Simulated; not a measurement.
## Electron–phonon scattering in BaCuAg in the AlB2 type

Wanted: the electron–phonon coupling λ, α²F(ω) and the phonon-limited resistivity of BaCuAg in the AlB2 type, on meshes from cheap to dear.

Calculated with an electronic-structure code; DFT PBE, scalar-relativistic, plane waves, PAW; PAW set soft_1.

The structure was built from a prototype and need not be the compound's stable phase.

## (1) The structure

The structure is hexagonal, space group P-6m2 (No. 187). The conventional cell has a = 4.662 Å, b = 4.662 Å, c = 4.895 Å, α = 90.00°, β = 90.00°, γ = 120.00°. Ba has 6 Cu at 3.64 Å and 6 Ag at 3.64 Å nearest. Cu has 3 Ag at 2.69 Å and 6 Ba at 3.64 Å nearest. Ag has 3 Cu at 2.69 Å and 6 Ba at 3.64 Å nearest. Farther neighbours are not listed.

## (2) Relaxing cell and atoms

The structure is brought to rest under this functional.

input.yaml

```yaml
crystal:
  lattice:
    - [4.66169, 0.0, 0.0]
    - [-2.33084, 4.03714, 0.0]
    - [0.0, 0.0, 4.89477]
  atoms:
    - { symbol: Ba, position: [0.0, 0.0, 0.0] }
    - { symbol: Cu, position: [0.33333333, 0.66666667, 0.5] }
    - { symbol: Ag, position: [0.66666667, 0.33333333, 0.5] }
kpoints:
  mp_grid: { grid: [9, 9, 6] }
hamiltonian:
  xc: pbe
  pseudopotentials: { kind: paw, paw: { folder: soft_1 } }
scf:
  occupations: { method: gaussian, width: 0.1 }
output:
  forces: true
  stress: true
  eigenvalues: true
relax:
  adjacent_minimum: "off"
  f_tol: 0.005
  max_steps: 80
  cell: { stress_tol: 0.05 }
```

Launch:

```
$ dft run input.yaml --threads 4 --pin off --max-ram 12288MiB --backend cpu --events-out ev --progress --plain --runs-dir out
```

Numbers of over 12 decimals in the logs are rounded to 6 here.

Log:

```text
Engine: dft, x86_64-unknown-linux-gnu
Pseudopotentials: kind: paw
Pseudopotential: Ba, paw, valence charge 10, recommended cutoff 420 eV (normal), soft_1/Ba.paw
Pseudopotential: Cu, paw, valence charge 19, recommended cutoff 420 eV (normal), soft_1/Cu.paw
Pseudopotential: Ag, paw, valence charge 19, recommended cutoff 420 eV (normal), soft_1/Ag.paw
Functional definition: PBE
  parameter kappa = 0.804
  parameter beta = 0.066725
  exchange = pbe_x(kappa = kappa, mu = beta*pi^2/3)
  correlation = pbe_c(beta = beta)
Crystal: 3 atoms, lattice volume = 92.119 Å³
Basis set: ecut = 420 eV, 1823 PW (Γ), exchange–correlation on 64×64×72 points (8 copies of the dense FFT grid, shifted against one another)
Bands: 29, of which v1, the nominal top of the filled ones, is band 24 counted from 1 (23 counted from 0)
Symmetry: 12 space group operations
Space group: P-6m2 (ITA 187), of the structure as read, at distance tolerance 4.5e-5 Å
k-points: 48 of 486 (time reversal used)
Non-local potential: Ba, projectors of the file, l = 0: 3, l = 1: 2, l = 2: 2, l = 3: 2
Non-local potential: Cu, projectors of the file, l = 0: 3, l = 1: 2, l = 2: 3, l = 3: 1
Non-local potential: Ag, projectors of the file, l = 0: 3, l = 1: 2, l = 2: 2, l = 3: 1
PAW form: soft (Blöchl's): semilocal exchange-correlation on the pseudo side does not see the compensation charge
PAW one-centre angular grid: Ba, 194 points (default); XC on 64 Gauss nodes
PAW one-centre angular grid: Cu, 590 points (default); XC on 64 Gauss nodes
PAW one-centre angular grid: Ag, 590 points (default); XC on 64 Gauss nodes
Initial density: superposition of atomic densities (chi_scale 0.1, normalization cell, long waves kept (reshape's long-wave potential 0.00 eV rms))
Initial wavefunctions: pseudopotential atomic-orbital guess
Functional: x = pbe(κ = 0.804, μ = 0.219515), c = pbe(β = 0.066725)
SCF iter   1: F=—  HF=-20175.113035 eV  |F-HF|=—  |Δ(HF+E_count)|=         —  Δρ=5.24e-1  dr2=2.33e2  ethr=3.10e-3  ⟨swp⟩=9.0  Hψ=7481  notcnv=0
preconditioner: auto → Kerker (q_TF=auto, 2.447 Å⁻¹)  [metal: Δε(μ)=0.005 eV  Ē_g=6.106 eV  σ=0.100 eV  W_gap=0.03  n_scr=20 (ndim 8)  ℏωp=21.2 eV  f_vac=0.000  D(μ)=7.32/eV (n_scr^D=82)]
SCF iter   2: F=—  HF=-20166.793756 eV  |F-HF|=—  |Δ(HF+E_count)|=    8.32e0  Δρ=1.60e-1  dr2=2.25e1  ethr=3.10e-3  ⟨swp⟩=3.4  Hψ=3349  notcnv=0  defer=2
SCF iter   3: F=—  HF=-20166.219073 eV  |F-HF|=—  |Δ(HF+E_count)|=   5.75e-1  Δρ=8.23e-2  dr2=6.27e0  ethr=3.10e-3  ⟨swp⟩=2.7  Hψ=2225  notcnv=0  defer=25
SCF iter   4: F=—  HF=-20166.092126 eV  |F-HF|=—  |Δ(HF+E_count)|=   1.27e-1  Δρ=4.58e-2  dr2=2.02e0  ethr=3.10e-3  ⟨swp⟩=2.2  Hψ=1614  notcnv=0  defer=25
SCF iter   5: F=—  HF=-20165.963457 eV  |F-HF|=—  |Δ(HF+E_count)|=   1.29e-1  Δρ=2.59e-2  dr2=6.86e-1  ethr=3.10e-3  ⟨swp⟩=1.2  Hψ=1824  notcnv=0  defer=24
SCF iter   6: F=—  HF=-20165.881471 eV  |F-HF|=—  |Δ(HF+E_count)|=   8.20e-2  Δρ=8.50e-3  dr2=7.41e-2  ethr=1.43e-3  ⟨swp⟩=2.6  Hψ=1700  notcnv=0  defer=28
SCF iter   7: F=—  HF=-20165.874915 eV  |F-HF|=—  |Δ(HF+E_count)|=   6.56e-3  Δρ=2.13e-3  dr2=5.62e-3  ethr=1.54e-4  ⟨swp⟩=1.8  Hψ=1888  notcnv=0  defer=27
SCF iter   8: F=—  HF=-20165.874508 eV  |F-HF|=—  |Δ(HF+E_count)|=   4.07e-4  Δρ=6.68e-4  dr2=4.31e-4  ethr=1.17e-5  ⟨swp⟩=2.0  Hψ=1926  notcnv=0  defer=27
SCF iter   9: F=—  HF=-20165.874491 eV  |F-HF|=—  |Δ(HF+E_count)|=   1.76e-5  Δρ=3.57e-4  dr2=7.12e-5  ethr=8.98e-7  ⟨swp⟩=2.0  Hψ=1768  notcnv=0  defer=27
SCF iter  10: F=—  HF=-20165.874478 eV  |F-HF|=—  |Δ(HF+E_count)|=   1.24e-5  Δρ=1.93e-4  dr2=2.84e-5  ethr=1.48e-7  ⟨swp⟩=2.3  Hψ=2457  notcnv=0  defer=27
SCF iter  11: F=—  HF=-20165.874475 eV  |F-HF|=—  |Δ(HF+E_count)|=   3.40e-6  Δρ=6.54e-5  dr2=3.68e-6  ethr=5.92e-8  ⟨swp⟩=2.0  Hψ=1518  notcnv=0  defer=27
SCF iter  12: F=—  HF=-20165.874475 eV  |F-HF|=—  |Δ(HF+E_count)|=   7.47e-8  Δρ=4.24e-5  dr2=1.36e-6  ethr=7.66e-9  ⟨swp⟩=2.0  Hψ=1762  notcnv=0  defer=27
SCF iter  13: F=-20165.874475 eV  HF=-20165.874475 eV  |F-HF|=4.89e-8  |Δ(HF+E_count)|=   1.52e-7  Δρ=8.64e-6  dr2=7.20e-8  ethr=2.08e-10  ⟨swp⟩=9.0  Hψ=6931  notcnv=0
SCF 1 converged in 13 iterations: F = -20165.874475 eV  dr2 = 7.20e-8
  greatest PAW one-centre occupation: 1.001 electrons in one spin orbital (limit 2), on the Ag atom at site 2 (counted from 0), in its partial waves of l = 0
relax step   1: F+E_penalty+E_count = -20165.87447476 eV  Δ(F+E_penalty+E_count) = +0.000e0 eV  max|allowed force component| = 1.628e-17 eV/Å  Δτ_max = 0.0000 Å  P = -2.440 GPa  Ω = 92.119 Å³  (13 SCF iters, dr2 threshold 1.00e-7 eV, accepted)
Crystal: 3 atoms, lattice volume = 86.312 Å³
Basis set: ecut = 420 eV, 1677 PW (Γ), exchange–correlation on 64×64×72 points (8 copies of the dense FFT grid, shifted against one another)
Initial density: handed on by an earlier stage of this run
Initial wavefunctions: those handed on with the density
iter 1 solved again at ethr=3.53e-4 eV; its pass at ethr=3.10e-3 eV (dr2=1.70e-1 eV) is discarded
SCF iter   1: F=—  HF=-20165.994467 eV  |F-HF|=—  |Δ(HF+E_count)|=         —  Δρ=1.41e-2  dr2=1.71e-1  ethr=3.53e-4  ⟨swp⟩=1.0  Hψ=7601  notcnv=0
preconditioner: auto → Kerker (q_TF=auto, 2.474 Å⁻¹)  [metal: Δε(μ)=0.089 eV  Ē_g=7.564 eV  σ=0.100 eV  W_gap=0.42  n_scr=20 (ndim 8)  ℏωp=21.9 eV  f_vac=0.000  D(μ)=1.65/eV (n_scr^D=8)]
SCF iter   2: F=—  HF=-20165.970349 eV  |F-HF|=—  |Δ(HF+E_count)|=   2.41e-2  Δρ=3.06e-3  dr2=2.00e-2  ethr=3.53e-4  ⟨swp⟩=2.0  Hψ=1663  notcnv=0
SCF iter   3: F=—  HF=-20165.966015 eV  |F-HF|=—  |Δ(HF+E_count)|=   4.33e-3  Δρ=2.32e-3  dr2=8.85e-3  ethr=4.17e-5  ⟨swp⟩=2.0  Hψ=1861  notcnv=0
SCF iter   4: F=—  HF=-20165.964586 eV  |F-HF|=—  |Δ(HF+E_count)|=   1.43e-3  Δρ=8.55e-4  dr2=1.30e-3  ethr=1.84e-5  ⟨swp⟩=1.8  Hψ=1671  notcnv=0
SCF iter   5: F=—  HF=-20165.964410 eV  |F-HF|=—  |Δ(HF+E_count)|=   1.77e-4  Δρ=4.15e-4  dr2=1.60e-4  ethr=2.70e-6  ⟨swp⟩=2.0  Hψ=1980  notcnv=0
SCF iter   6: F=—  HF=-20165.964353 eV  |F-HF|=—  |Δ(HF+E_count)|=   5.71e-5  Δρ=1.14e-4  dr2=1.68e-5  ethr=3.33e-7  ⟨swp⟩=2.0  Hψ=2289  notcnv=0
SCF iter   7: F=—  HF=-20165.964358 eV  |F-HF|=—  |Δ(HF+E_count)|=   5.74e-6  Δρ=3.86e-5  dr2=2.64e-6  ethr=3.49e-8  ⟨swp⟩=2.5  Hψ=2159  notcnv=0
SCF iter   8: F=—  HF=-20165.964358 eV  |F-HF|=—  |Δ(HF+E_count)|=   1.94e-7  Δρ=1.48e-5  dr2=3.93e-7  ethr=5.50e-9  ⟨swp⟩=2.1  Hψ=2015  notcnv=0
SCF iter   9: F=-20165.964358 eV  HF=-20165.964358 eV  |F-HF|=1.85e-8  |Δ(HF+E_count)|=   9.52e-8  Δρ=4.44e-6  dr2=4.92e-8  ethr=6.25e-10  ⟨swp⟩=7.1  Hψ=6028  notcnv=0
SCF 2 converged in 9 iterations: F = -20165.964358 eV  dr2 = 4.92e-8
[...]
iter 1 solved again at ethr=1.10e-4 eV; its pass at ethr=3.10e-3 eV (dr2=5.26e-2 eV) is discarded
SCF iter   1: F=—  HF=-20165.990526 eV  |F-HF|=—  |Δ(HF+E_count)|=         —  Δρ=8.04e-3  dr2=5.35e-2  ethr=1.10e-4  ⟨swp⟩=1.0  Hψ=7591  notcnv=0
preconditioner: auto → Kerker (q_TF=auto, 2.490 Å⁻¹)  [metal: Δε(μ)=0.052 eV  Ē_g=7.731 eV  σ=0.100 eV  W_gap=0.28  n_scr=20 (ndim 8)  ℏωp=22.3 eV  f_vac=0.000  D(μ)=1.71/eV (n_scr^D=8)]
SCF iter   2: F=—  HF=-20165.982781 eV  |F-HF|=—  |Δ(HF+E_count)|=   7.75e-3  Δρ=1.83e-3  dr2=6.01e-3  ethr=1.10e-4  ⟨swp⟩=2.0  Hψ=1637  notcnv=0
SCF iter   3: F=—  HF=-20165.981341 eV  |F-HF|=—  |Δ(HF+E_count)|=   1.44e-3  Δρ=1.37e-3  dr2=2.94e-3  ethr=1.25e-5  ⟨swp⟩=2.0  Hψ=1703  notcnv=0
SCF iter   4: F=—  HF=-20165.980868 eV  |F-HF|=—  |Δ(HF+E_count)|=   4.74e-4  Δρ=5.52e-4  dr2=4.17e-4  ethr=6.13e-6  ⟨swp⟩=2.0  Hψ=1693  notcnv=0
SCF iter   5: F=—  HF=-20165.980810 eV  |F-HF|=—  |Δ(HF+E_count)|=   5.81e-5  Δρ=2.47e-4  dr2=4.84e-5  ethr=8.69e-7  ⟨swp⟩=2.0  Hψ=1967  notcnv=0
SCF iter   6: F=—  HF=-20165.980813 eV  |F-HF|=—  |Δ(HF+E_count)|=   3.12e-6  Δρ=7.29e-5  dr2=5.90e-6  ethr=1.01e-7  ⟨swp⟩=2.2  Hψ=2342  notcnv=0
SCF iter   7: F=—  HF=-20165.980815 eV  |F-HF|=—  |Δ(HF+E_count)|=   2.52e-6  Δρ=2.74e-5  dr2=9.39e-7  ethr=1.23e-8  ⟨swp⟩=2.0  Hψ=2056  notcnv=0
SCF iter   8: F=—  HF=-20165.980815 eV  |F-HF|=—  |Δ(HF+E_count)|=   1.17e-7  Δρ=8.86e-6  dr2=1.03e-7  ethr=6.25e-10  ⟨swp⟩=6.1  Hψ=6331  notcnv=0
SCF iter   9: F=-20165.980815 eV  HF=-20165.980815 eV  |F-HF|=3.63e-9  |Δ(HF+E_count)|=   2.15e-8  Δρ=2.45e-6  dr2=1.26e-8  ethr=2.14e-10  ⟨swp⟩=4.0  Hψ=4196  notcnv=0
SCF 3 converged in 9 iterations: F = -20165.980815 eV  dr2 = 1.26e-8
relax step   3: F+E_penalty+E_count = -20165.98081508 eV  Δ(F+E_penalty+E_count) = -1.646e-2 eV  max|allowed force component| = 2.621e-17 eV/Å  Δτ_max = 0.0000 Å  P = +0.421 GPa  Ω = 83.018 Å³  energy of the carried Pulay correction = +2.164e-3 eV  (9 SCF iters, dr2 threshold 3.00e-7 eV, accepted)
[...]
relax step   4: F+E_penalty+E_count = -20165.98199922 eV  Δ(F+E_penalty+E_count) = -1.184e-3 eV  max|allowed force component| = 3.277e-17 eV/Å  Δτ_max = 0.0000 Å  P = +0.110 GPa  Ω = 83.620 Å³  energy of the carried Pulay correction = +2.001e-3 eV  (7 SCF iters, dr2 threshold 3.00e-7 eV, accepted)
[...]
relax step   5: F+E_penalty+E_count = -20165.98202063 eV  Δ(F+E_penalty+E_count) = -2.140e-5 eV  max|allowed force component| = 2.621e-17 eV/Å  Δτ_max = 0.0000 Å  P = -0.002 GPa  Ω = 83.869 Å³  energy of the carried Pulay correction = +1.937e-3 eV  (7 SCF iters, dr2 threshold 3.79e-8 eV, accepted)
Basis set: ecut = 420 eV, 1653 PW (Γ), exchange–correlation on 64×64×60 points (8 copies of the dense FFT grid, shifted against one another)
Initial wavefunctions: pseudopotential atomic-orbital guess (no wavefunctions were taken with the density)
iter 1 solved again at ethr=7.23e-7 eV; its pass at ethr=3.10e-3 eV (dr2=3.47e-4 eV) is discarded
SCF iter   1: F=—  HF=-20165.980159 eV  |F-HF|=—  |Δ(HF+E_count)|=         —  Δρ=1.65e-4  dr2=4.46e-6  ethr=7.23e-7  ⟨swp⟩=2.9  Hψ=9859  notcnv=0
preconditioner: auto → Kerker (q_TF=auto, 2.486 Å⁻¹)  [metal: Δε(μ)=0.028 eV  Ē_g=7.792 eV  σ=0.100 eV  W_gap=0.16  n_scr=20 (ndim 8)  ℏωp=22.2 eV  f_vac=0.000  D(μ)=1.71/eV (n_scr^D=8)]
SCF iter   2: F=—  HF=-20165.980172 eV  |F-HF|=—  |Δ(HF+E_count)|=   1.31e-5  Δρ=3.60e-4  dr2=6.45e-5  ethr=9.29e-9  ⟨swp⟩=2.0  Hψ=2548  notcnv=0
SCF iter   3: F=—  HF=-20165.980178 eV  |F-HF|=—  |Δ(HF+E_count)|=   6.06e-6  Δρ=2.58e-4  dr2=3.04e-5  ethr=9.29e-9  ⟨swp⟩=2.1  Hψ=2558  notcnv=0
SCF iter   4: F=—  HF=-20165.980167 eV  |F-HF|=—  |Δ(HF+E_count)|=   1.09e-5  Δρ=1.91e-5  dr2=9.34e-8  ethr=9.29e-9  ⟨swp⟩=2.0  Hψ=2544  notcnv=0
SCF iter   5: F=—  HF=-20165.980167 eV  |F-HF|=—  |Δ(HF+E_count)|=   4.88e-7  Δρ=1.27e-5  dr2=2.66e-8  ethr=1.95e-10  ⟨swp⟩=2.0  Hψ=2542  notcnv=0
SCF iter   6: F=—  HF=-20165.980168 eV  |F-HF|=—  |Δ(HF+E_count)|=   1.30e-7  Δρ=3.94e-6  dr2=4.41e-9  ethr=5.55e-11  ⟨swp⟩=2.0  Hψ=2545  notcnv=0
SCF iter   7: F=—  HF=-20165.980168 eV  |F-HF|=—  |Δ(HF+E_count)|=   4.36e-9  Δρ=3.40e-7  dr2=7.74e-11  ethr=9.19e-12  ⟨swp⟩=2.0  Hψ=1966  notcnv=0
SCF iter   8: F=-20165.980168 eV  HF=-20165.980168 eV  |F-HF|=7.28e-12  |Δ(HF+E_count)|=  2.18e-11  Δρ=8.73e-8  dr2=8.02e-12  ethr=1.00e-12  ⟨swp⟩=5.8  Hψ=6059  notcnv=0
SCF 6 converged in 8 iterations: F = -20165.980168 eV  dr2 = 8.02e-12
relax step   6: F+E_penalty+E_count = -20165.98016763 eV  Δ(F+E_penalty+E_count) = +1.853e-3 eV  max|allowed force component| = 1.696e-17 eV/Å  Δτ_max = 0.0000 Å  P = -0.003 GPa  Ω = 83.869 Å³  stress off target by 1.79e-2 GPa  SCF on the basis re-selected at this cell (its energy is not comparable with the rows above)  (8 SCF iters)
basis re-selected at this cell: Δ(F+E_penalty+E_count) = +1.853e-3 eV, ΔP = -0.002 GPa vs the last step (what re-selecting the basis moved, of the pressure what is left beyond the Pulay correction that the steps carried, after the strain that the cell walked since its last selection, with what the two solves' SCF thresholds leave and, on support functions, any second-order correction that the steps lacked; it is no measure of the basis error at this ecutwfc). The dense FFT grid was sized anew with the basis: this SCF ran on 32×32×30 points, the steps before it on 32×32×36, so part of this shift can come from that change (see relax.cell in the input reference). [rest of the remark cut]
SCF converged after 8 iterations
Free energy (F): -20165.980168 eV
Harris-Foulkes:  -20165.980168 eV  (|F-HF|=7.28e-12)
Internal energy: -20165.971614 eV  (E = F + TS)
E sigma→0 (E₀):  -20165.975891 eV
Entropy (-TS):   -0.008553 eV (-2.851 meV/atom)
Fermi energy:    10.173905 eV
--- Per-component energies (eV) ---
  E_band       = -889.488679
  E_kinetic    = 889.651557
  E_local      = -9905.844697  (includes V_loc(G=0)·N_el)
  E_nonlocal   = 1021.937418
  E_hartree    = 4409.979351
  E_xc         = -424.057259
  E_vxc        = -415.471158  (∫ρ·V_xc dr)
  E_paw        = -10973.854790  (= ΣΔE_a)
  E_vpaw       = -1299.721647  (= ΣTr[D̂ρ^β])
  E_aug_tail   = 0.001304  (compensation charges beyond the density's cutoff)
  E_ewald      = -5183.784499
  E_smearing   = -0.008553  (= −TS)
  E_closure    = 0.000000  (closes the sum)
  Σ components = -20165.980168   (vs F -20165.980168, Δ=0.00e0)
--- Forces (eV/Å), atoms counted from 1 ---
  atom   1  Ba     0.00000000     0.00000000    -0.00000000
  atom   2  Cu     0.00000000     0.00000000     0.00000000
  atom   3  Ag    -0.00000000    -0.00000000    -0.00000000
  max |Σ_I F_I| component: 4.63e-18 eV/Å
--- Stress (GPa, compression-positive) ---
        0.003734       0.000000      -0.000000
        0.000000       0.003734      -0.000000
       -0.000000      -0.000000      -0.017860
  P = ⅓ Tr σ = -0.0035 GPa (-0.035 kbar)
--- Band table (eV; the first three rows and the last of 48) ---
  k-point 0: bands = [... 20 lower, 7.6532, 7.7924, 7.7924, 11.3615, 11.3615, 11.4723, 12.8672, 13.9424, ... 1 higher]
  k-point 1: bands = [... 20 lower, 7.6931, 7.8033, 7.8033, 10.8313, 11.6168, 11.6168, 12.9609, 13.9735, ... 1 higher]
  k-point 2: bands = [... 20 lower, 7.7841, 7.8083, 7.8083, 9.3439, 12.3196, 12.3196, 13.3326, 13.3326, ... 1 higher]
  k-point 47: bands = [... 20 lower, 7.8617, 7.8755, 8.1691, 8.2323, 10.8955, 10.9353, 11.2965, 14.6400, ... 1 higher]
--- Relaxed structure (5 steps of the walk, 5 accepted, 1 SCFs on fresh bases) ---
  F+E_penalty+E_count = -20165.98016763 eV   max|allowed force component| = 1.696e-17 eV/Å   (the final SCF, on the basis selected at the relaxed cell)
  cell:  # Å, volume = 83.8690 Å³
    - [4.658137, -2.884551743703863e-6, 0]
    - [-2.329066, 4.034066, 6.6434169207544376e-18]
    - [0, 8.054706624793157e-18, 4.463198]
  atoms:
    - { symbol: Ba, position: [0, 0, 0] }
    - { symbol: Cu, position: [0.333333, 0.666667, 0.500000] }
    - { symbol: Ag, position: [0.666667, 0.333333, 0.500000] }
```

Wall time 15 s (4 threads of INTEL XEON PLATINUM 8581C at 2.30GHz (Emerald Rapids), shared host); peak memory 0.51 GiB; 55 s of CPU time.

The steps of the relaxation:

```tsv
step	energy less that of the first step (eV)	largest force component (eV/Å)	pressure (GPa)	volume (Å³)
1	0.0000	0.0000	-2.44	92.12
2	-0.0899	0.0000	-0.76	86.31
3	-0.1063	0.0000	0.42	83.02
4	-0.1075	0.0000	0.11	83.62
5	-0.1075	0.0000	0.00	83.87
6*	-0.1057	0.0000	0.00	83.87
```

Relaxation steps marked * repeat the geometry before them on a plane-wave basis chosen anew for their cell, so energy and pressure can jump there.

Forces are held to the 12 operations that the run works with; a distortion that breaks them can't arise in this run.

```tsv
conventional cell, symmetrised	before	after	change
a (Å)	4.662	4.658	-0.1 %
b (Å)	4.662	4.658	-0.1 %
c (Å)	4.895	4.463	-8.8 %
volume (Å³/atom)	30.71	27.96	-9.0 %
```

The relaxed structure:

```cif
data_structure
_symmetry_space_group_name_H-M 'P 1'
_symmetry_Int_Tables_number 1
_cell_length_a 4.6581
_cell_length_b 4.6581
_cell_length_c 4.4632
_cell_angle_alpha 90.000
_cell_angle_beta 90.000
_cell_angle_gamma 120.000
_cell_volume 83.87
loop_
_atom_site_label
_atom_site_type_symbol
_atom_site_fract_x
_atom_site_fract_y
_atom_site_fract_z
_atom_site_occupancy
Ba1 Ba 0.00000 0.00000 0.00000 1
Cu2 Cu 0.33333 0.66667 0.50000 1
Ag3 Ag 0.66667 0.33333 0.50000 1
```

This step gave:

| Quantity | Value |
| --- | --- |
| pressure | -0.003464 GPa |
| volume per atom | 27.96 Å³/atom |
| metallic on mesh | yes |
| gap on the k-mesh | 0 eV |

The largest force is now zero by symmetry and the largest stress component 0.018 GPa.

## (3) Relaxing cell and atoms

The relaxation is repeated from the new cell as a check.

input.yaml, the sections that differ from step 2:

```yaml
crystal:
  lattice:
    - [4.6581368236, -2.8846e-06, 0.0]
    - [-2.3290659137, 4.0340662658, 0.0]
    - [0.0, 0.0, 4.4631975567]
  atoms:
    - { symbol: Ba, position: [0.0, 0.0, 0.0] }
    - { symbol: Cu, position: [0.3333333333, 0.6666666667, 0.5] }
    - { symbol: Ag, position: [0.6666666667, 0.3333333333, 0.5] }
kpoints:
  mp_grid: { grid: [9, 9, 8] }
# hamiltonian, scf, output, relax: as in step 2
```

Log:

```text
[the first part of the log is left out]
  E_vxc        = -415.473743  (∫ρ·V_xc dr)
  E_paw        = -10973.994073  (= ΣΔE_a)
  E_vpaw       = -1299.984002  (= ΣTr[D̂ρ^β])
  E_aug_tail   = 0.001269  (compensation charges beyond the density's cutoff)
  E_ewald      = -5200.831637
  E_smearing   = -0.008404  (= −TS)
  E_closure    = -0.000000  (closes the sum)
  Σ components = -20165.970630   (vs F -20165.970630, Δ=0.00e0)
[...]
--- Stress (GPa, compression-positive) ---
       -0.017494       0.000000       0.000000
        0.000000      -0.017494       0.000000
        0.000000       0.000000      -0.015852
  P = ⅓ Tr σ = -0.0169 GPa (-0.169 kbar)
--- Band table (eV; the first three rows and the last of 60) ---
[...]
--- Relaxed structure (4 steps of the walk, 4 accepted, 1 SCFs on fresh bases) ---
[...]
cell:  # Å, volume = 83.7123 Å³
    - [4.677832, -2.89677534369446e-6, 0.0]
    - [-2.338914, 4.051123, 0.0]
    - [0.0, 0.0, 4.417426]
  atoms:
    - { symbol: Ba, position: [0, 0, 0.0] }
    - { symbol: Cu, position: [0.333333, 0.666667, 0.500000] }
    - { symbol: Ag, position: [0.666667, 0.333333, 0.500000] }
```

Elapsed: 15 s, on 4 threads; peak memory 0.52 GiB; 55 s of CPU time.

Relaxation path:

```tsv
step	energy less that of the first step (eV)	largest force component (eV/Å)	pressure (GPa)	volume (Å³)
1	0.0000	0.0000	0.00	83.87
2	-0.0002	0.0000	0.00	83.84
3	-0.0006	0.0000	0.02	83.60
4	-0.0005	0.0000	-0.02	83.71
5	-0.0005	0.0000	-0.02	83.71
```

The log counts 1 steps on a newly chosen plane-wave basis, not all of them marked here; energy and pressure can jump at such steps.

```tsv
conventional cell, symmetrised	before	after	change
a (Å)	4.658	4.678	+0.4 %
b (Å)	4.658	4.678	+0.4 %
c (Å)	4.463	4.417	-1.0 %
volume (Å³/atom)	27.96	27.90	-0.2 %
```

Final coordinates:

```
Ba Cu Ag
1.0
     4.67783    0.00000    0.00000
    -2.33891    4.05112    0.00000
     0.00000    0.00000    4.41743
Ba Cu Ag
1 1 1
Direct
  0.00000 0.00000 0.00000
  0.33333 0.66667 0.50000
  0.66667 0.33333 0.50000
```

Numbers from this step:

- pressure: -0.01695 GPa
- volume per atom: 27.90 Å³/atom

The largest force is now zero by symmetry and the largest stress component 0.017 GPa.

[end of part 1 of 4]

[Logs are printed without paths, hosts, clocks, repeated set-up lines and the standing remarks that a program may print on its own settings, such as how far it seeks lower states.]

[Hosts, paths, dates, database ids (printed as entryN), source tags and the programs' standing remarks are cut or masked in the printed files.]
